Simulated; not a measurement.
# Simulated STM of Rh(110)-(1x3)-N, longbridge site, part 4 of 4

What would an STM show on Rh(110)-(1x3)-N, longbridge site at several biases?

Plane-wave DFT, PBE-D3(BJ), built-in PAW (the session's first sound run).

So far, work function, upper face (eV): step 2 (relaxation, PBE D3(BJ)) 5.12; step 3 (band densities for the images, PBE D3(BJ)) 5.13; step 4 (another functional: hamiltonian.xc = "rpbe") 4.96; step 5 (another functional: hamiltonian.xc = "lda") 5.51.

## (6) A changed input

This step: plane-wave DFT, PBE-D3(BJ), built-in PAW; Tersoff-Hamann images.

A run with a changed input: it repeats the earlier run that gave the images with kpoints.mp_grid.grid from [6, 22, 1] to [2, 6, 1]; its output block differs too.

File input.yaml:

```yaml
crystal:
  lattice:
    - [11.4, 0.0, 0.0]
    - [0.0, 2.6870057685, 0.0]
    - [0.0, 0.0, 23.4268059139]
  atoms:
    - { symbol: Rh, position: [1.7e-09, 0.0, 0.3628322201] }
    - { symbol: Rh, position: [0.3333333317, 0.0, 0.3628322201] }
    - { symbol: Rh, position: [0.6666666667, 0.0, 0.3628322201] }
    - { symbol: Rh, position: [0.1666666667, 0.5, 0.4201811771] }
    - { symbol: Rh, position: [0.5000000017, 0.5, 0.4201811771] }
    - { symbol: Rh, position: [0.8333333317, 0.5, 0.4201811771] }
    - { symbol: Rh, position: [-0.0044385148, 0.0, 0.47633674] }
    - { symbol: Rh, position: [0.3377718481, 0.0, 0.47633674] }
    - { symbol: Rh, position: [0.6666666667, 0.0, 0.4759604573] }
    - { symbol: Rh, position: [0.1666666667, 0.5, 0.5273695995] }
    - { symbol: Rh, position: [0.4956790384, 0.5, 0.5393533854] }
    - { symbol: Rh, position: [0.837654295, 0.5, 0.5393533854] }
    - { symbol: Rh, position: [0.0214174128, 0.0, 0.5939784682] }
    - { symbol: Rh, position: [0.3119159205, 0.0, 0.5939784682] }
    - { symbol: Rh, position: [0.6666666667, 0.0, 0.5870068626] }
    - { symbol: "N", position: [0.1666666667, 0.0, 0.6270610039] }
kpoints:
  mp_grid: { grid: [2, 6, 1] }
hamiltonian:
  xc: pbe
  dispersion: d3bj
scf:
  occupations: { method: fermi_dirac, width: 0.05 }
  convergence: { dr2_threshold: 1.0e-09 }
  n_extra_bands: 31
efield:
  axis: 3
  dipole_correction: true
  ramp_position: 0.97
  ramp_width: 0.06
output:
  band_densities: [{ e_range: [-0.5, 0] }, { e_range: [0, 0.5] }]
  write_potential: true
  write_density: true
  volumetric_format: npy
```

Run with:

```console
$ dft run input.yaml --threads 4 --pin off --max-ram 12288MiB --backend cpu --events-out ev --progress --plain --runs-dir out
```

Numbers of over 12 decimals in the logs are rounded to 6 here.

Output:

```text
[...]
Crystal: 16 atoms, lattice volume = 717.607 Å³
Basis set: ecut = 420 eV, 14117 PW (Γ)
Bands: 161, of which v1, the nominal top of the filled ones, is band 130 counted from 1 (129 counted from 0)
Symmetry: 4 space group operations
[...]
k-points: 8 of 12
[...]
SCF iter   1: F=—  HF=-96423.858403 eV  |F-HF|=—  |Δ(HF+E_count)|=         —  Δρ=1.04e-2  dr2=2.27e0  ethr=1.77e-3  p=-0.090 e·Å  D=-2.27e-2 V/Å  ΔV_dip=0.53 eV  dr2_dipole=4.29e-1  V_vac-E_F(+/−)=4.89/4.36 eV  ⟨swp⟩=7.9  Hψ=5513  notcnv=0  defer=52
[...]
SCF iter  12: F=-96423.804943 eV  HF=-96423.804943 eV  |F-HF|=2.12e-9  |Δ(HF+E_count)|=   2.80e-8  Δρ=2.50e-7  dr2=8.57e-10  ethr=1.00e-12  p=-0.087 e·Å  D=-2.18e-2 V/Å  ΔV_dip=0.51 eV  dr2_dipole=5.59e-11  V_vac-E_F(+/−)=5.11/4.60 eV  ⟨swp⟩=16.5  Hψ=5771  notcnv=0
SCF 1 converged in 12 iterations: F = -96423.804943 eV  dr2 = 8.57e-10
[...]
SCF converged after 12 iterations
Free energy (F): -96423.804943 eV
[...]
Internal energy: -96423.548563 eV  (E = F + TS)
E sigma→0 (E₀):  -96423.676753 eV
Entropy (-TS):   -0.256380 eV (-16.024 meV/atom)
Fermi energy:    3.102020 eV
Dipole field:    D = -0.021832 V/Å  (p = -0.086579 e·Å, saw-weighted, corrected)
Work function:   Φ+ = 5.1140 eV   Φ− = 4.6026 eV
[...]
--- Band table (eV; the first three rows and the last of 8) ---
  k-point 0: bands = [... 126 lower, 2.7032, 2.7214, 2.7734, 2.8632, 3.0195, 3.0767, 3.1234, 3.3062, ... 27 higher]
  k-point 1: bands = [... 126 lower, 2.5140, 2.6461, 2.6790, 2.8216, 2.8422, 2.9441, 2.9812, 3.1866, ... 27 higher]
  k-point 2: bands = [... 126 lower, 2.8873, 2.9658, 3.0640, 3.0839, 3.1602, 3.2465, 3.2764, 3.2778, ... 27 higher]
  k-point 7: bands = [... 126 lower, 3.6268, 3.6897, 3.7010, 3.7191, 3.7314, 3.7836, 3.8109, 3.8216, ... 27 higher]
--- Band densities, each state counted as filled ---
  window                                       electrons  max residual (eV)  cut levels
  e_range: [-0.5, 0]                           13.833333             3.9e-6           0
  e_range: [0, 0.5]                            12.333333             1.5e-5           0
```

Elapsed: 26 s, on 4 threads of AMD EPYC 7R13 (Zen 3), shared host; peak memory 2.7 GiB.

| quantity | this run | earlier run | difference |
| --- | --- | --- | --- |
| work function, upper face (eV) | 5.114 | 5.126 | -0.012 |
| work function, lower face (eV) | 4.603 | 4.593 | 0.0096 |
| dipole along the normal (e·Å) | -0.08658 | -0.09025 | 0.0037 |
| decay constant at -0.5 V (Å⁻¹) | 1.285 | 1.293 | -0.0073 |
| corrugation at -0.5 V, setpoint from 2.5 Å (Å) | 0.6165 | 0.5906 | 0.026 |
| decay constant at +0.5 V (Å⁻¹) | 1.255 | 1.203 | 0.052 |
| corrugation at +0.5 V, setpoint from 2.5 Å (Å) | 0.5448 | 0.3233 | 0.22 |

What moves beyond 0.01 in its unit (for the dipole 0.5 % and 5e-5 e·Å, for corrugations under 0.1 Å a tenth of their size): corrugation at +0.5 V, setpoint from 2.5 Å (+0.222 Å), dipole along the normal (+0.00367 e·Å), decay constant at +0.5 V (+0.052 Å⁻¹), corrugation at -0.5 V, setpoint from 2.5 Å (+0.0259 Å) and work function, upper face (-0.012 eV).

The change shows in the results, which are not taken further.

## (7) Varying the input

An input spoilt on purpose, to show how the run answers: it repeats the earlier run that gave the images with efield.axis from 3 to 2, and scf.max_iter set to 80; its output block differs too.

Changes to input.yaml since step 6:

```diff
@@ -23,3 +23,3 @@
 kpoints:
-  mp_grid: { grid: [2, 6, 1] }
+  mp_grid: { grid: [6, 22, 1] }
 hamiltonian:
@@ -31,4 +31,5 @@
   n_extra_bands: 31
+  max_iter: 80
 efield:
-  axis: 3
+  axis: 2
   dipole_correction: true
```

Output:

```text
scf.n_extra_bands = 31 over 130 filled bands (N_el = 260.0): the run solves 161 bands
Engine: dft, x86_64-unknown-linux-gnu
Pseudopotentials: kind: paw
Pseudopotential: Rh, paw, valence charge 17, recommended cutoff 420 eV (normal), Rh.paw
Pseudopotential: N, paw, valence charge 5, recommended cutoff 420 eV (normal), N.paw
Functional definition: PBE
  parameter kappa = 0.804
  parameter beta = 0.066725
  exchange = pbe_x(kappa = kappa, mu = beta*pi^2/3)
  correlation = pbe_c(beta = beta)
Crystal: 16 atoms, lattice volume = 717.607 Å³
Basis set: ecut = 420 eV, 14117 PW (Γ)
Bands: 161, of which v1, the nominal top of the filled ones, is band 130 counted from 1 (129 counted from 0)
Symmetry: 2 space group operations
k-points: 48 of 132 (time reversal used)
Non-local potential: Rh, projectors of the file, l = 0: 3, l = 1: 2, l = 2: 2, l = 3: 1
Non-local potential: N, projectors of the file, l = 0: 2, l = 1: 2, l = 2: 1
PAW form: soft (Blöchl's): semilocal exchange-correlation on the pseudo side does not see the compensation charge
PAW one-centre angular grid: Rh, 590 points (default); XC on 64 Gauss nodes
PAW one-centre angular grid: N, 110 points (default); XC on 64 Gauss nodes
Initial density: superposition of atomic densities (neutral atoms: chi_scale 0, normalization atom), corrected by the library's trained network
Initial wavefunctions: pseudopotential atomic-orbital guess
Functional: x = pbe(κ = 0.804, μ = 0.219515), c = pbe(β = 0.066725)
Error: efield: ion 0 (Rh) at fractional coordinate 0.0000 along the field axis lies inside the sawtooth ramp with 2 of the planes that the density is read on at each end, [0.8589, 0.1411] — the ramp must sit in vacuum (an ion there feels the fictitious reversed slope); set or move the ramp (efield.ramp_position / ramp_width) or move the geometry
```

Run time: 0.77 s. Hardware: 4 threads; peak memory 2.4 GiB.

The input was rejected at the start.

The program's message: “Error: efield: ion 0 (Rh) at fractional coordinate 0.0000 along the field axis lies inside the sawtooth ramp with 2 of the planes that the density is read on at each end, [0.8589, 0.1411] — the ramp m …”

The fault put into the input: the field along an axis without vacuum.

## (8) Outcome

```json
{
 "work function": "5.13 eV",
 "filled states, sample bias -0.1 V, setpoint the mean density at 2.5 Å": "corrugation 0.63 Å, highest over N",
 "filled states, sample bias -0.1 V, setpoint the mean density at 4 Å": "corrugation 0.42 Å, highest over N",
 "filled states, sample bias -0.5 V, setpoint the mean density at 2.5 Å": "corrugation 0.59 Å, highest over N",
 "filled states, sample bias -0.5 V, setpoint the mean density at 4 Å": "corrugation 0.32 Å, highest over N",
 "filled states, sample bias -1 V, setpoint the mean density at 2.5 Å": "corrugation 0.44 Å, highest over N",
 "filled states, sample bias -1 V, setpoint the mean density at 4 Å": "corrugation 0.20 Å, highest over Rh",
 "empty states, sample bias +0.1 V, setpoint the mean density at 2.5 Å": "corrugation 0.58 Å, highest over Rh",
 "empty states, sample bias +0.1 V, setpoint the mean density at 4 Å": "corrugation 0.52 Å, highest over Rh",
 "empty states, sample bias +0.5 V, setpoint the mean density at 2.5 Å": "corrugation 0.32 Å, highest over Rh",
 "empty states, sample bias +0.5 V, setpoint the mean density at 4 Å": "corrugation 0.18 Å, highest over Rh",
 "empty states, sample bias +1 V, setpoint the mean density at 2.5 Å": "corrugation 0.35 Å, highest over Rh",
 "empty states, sample bias +1 V, setpoint the mean density at 4 Å": "corrugation 0.36 Å, highest over Rh"
}
```

What this shows: The bright spots lie over N or, by bias and height, over Rh in the filled states and over Rh in the empty states, with corrugations from 0.18 to 0.63 Å. Between 3 and 5 Å the density falls as exp(−2κz) with κ from 1.16 to 1.31 Å⁻¹, so the current drops by a factor of 10 to 14 per ångström. Windows of 0.1 eV or less hold few states of the mesh, so their images are sensitive to sampling. The Tersoff-Hamann model takes an s-wave tip and leaves out forces between tip and sample. Images nearer than 3 Å are at the edge of what it can describe. The in-plane cell was held at the value typed in, not relaxed. Spin-orbit coupling is left out, which matters for the bands of elements this heavy.

[Logs are printed without paths, hosts, clocks, repeated set-up lines and the standing remarks that a program may print on its own settings, such as how far it seeks lower states.]

[Hosts, paths, dates, database ids (printed as entryN), source tags and the programs' standing remarks are cut or masked in the printed files.]
